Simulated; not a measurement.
## Magnetic state of 1 ML Co on W(110), 3 substrate layers from several starts: cost of one run

PBE; plane-wave spin-polarised DFT, collinear, PAW, self-consistent single point; PAW set soft_1. The cell holds 8 atoms.

The cell is doubled to 8 atoms to hold this order.

Input file input.yaml:

```yaml
crystal:
  lattice:
    - [3.16469, -4.475548, 0.0]
    - [3.16469, 0.0, 0.0]
    - [0.0, 0.0, 20.564189]
  atoms:
    - { symbol: W, position: [0.0, 0.0, 0.340398] }
    - { symbol: W, position: [0.5, 0.0, 0.340398] }
    - { symbol: W, position: [0.0, 0.5, 0.449217] }
    - { symbol: W, position: [0.5, 0.5, 0.449217] }
    - { symbol: W, position: [0.0, 0.0, 0.558035] }
    - { symbol: W, position: [0.5, 0.0, 0.558035] }
    - { symbol: Co, position: [0.0, 0.5, 0.659602], spin: 2.0 }
    - { symbol: Co, position: [0.5, 0.5, 0.659602], spin: -2.0 }
magnetization:
  spin_polarized: true
kpoints:
  mp_grid: { grid: [9, 18, 1] }
hamiltonian:
  xc: pbe
  pseudopotentials: { kind: paw, paw: { folder: soft_1 } }
scf:
  occupations: { method: fermi_dirac, width: 0.1 }
  lower_state_search: "off"
checkpoint:
  write: ground.run
  compress: false
  write_wavefunctions: false
  write_every: 100000
```

Launch:

```sh
dft run input.yaml --threads 4 --pin off --max-ram 8192MiB --backend cpu --events-out ev --progress --plain --runs-dir out
```

The cutoff in use is 420 eV. For reference, a run of the same kind (4 atoms, 91 k-points, 37 bands, 2,879 plane waves and two spins; 19 SCF cycles) took 44 s and 0.87 GiB on the same hardware.

**Question.** How long does this run take on 4 threads of Arm Neoverse V1, shared host, and how much memory does it need?

A cutoff of 420 eV is a sphere of radius 10.5 Å⁻¹, so a cell of 291 Å³ holds about V·G³/6π² = 5,692 plane waves. Symmetry cuts the 9×18×1 mesh from 162 to 50 points. The run has 50 k-points, 74 bands, 5,701 plane waves and two spins. Taking the work of a cycle as k-points × spins × bands × plane waves, that is 2.2 times the reference, or 97 s at the reference's 19 cycles. The run needed 21 SCF cycles, which makes it about 1.8 min. One copy of the wavefunctions takes 0.63 GiB at 16 bytes a coefficient, against 0.29 GiB in the reference; grids, projectors and work arrays come on top. Measured: about 50 s, with a peak of 1.5 GiB. The run was quicker than this simple count says.

[Logs and program files are shortened in this print: banners, set-up blocks, solver, clock and traceback lines can be left out without a mark of their own.]

[Logs are printed without paths, hosts, clocks, repeated set-up lines and the standing remarks that a program may print on its own settings, such as how far it seeks lower states.]

[Hosts, paths, dates, database ids (printed as entryN), source tags and the programs' standing remarks are cut or masked in the printed files.]

[Where a cell is said to come from a database of computed structures, the database is the Materials Project.]
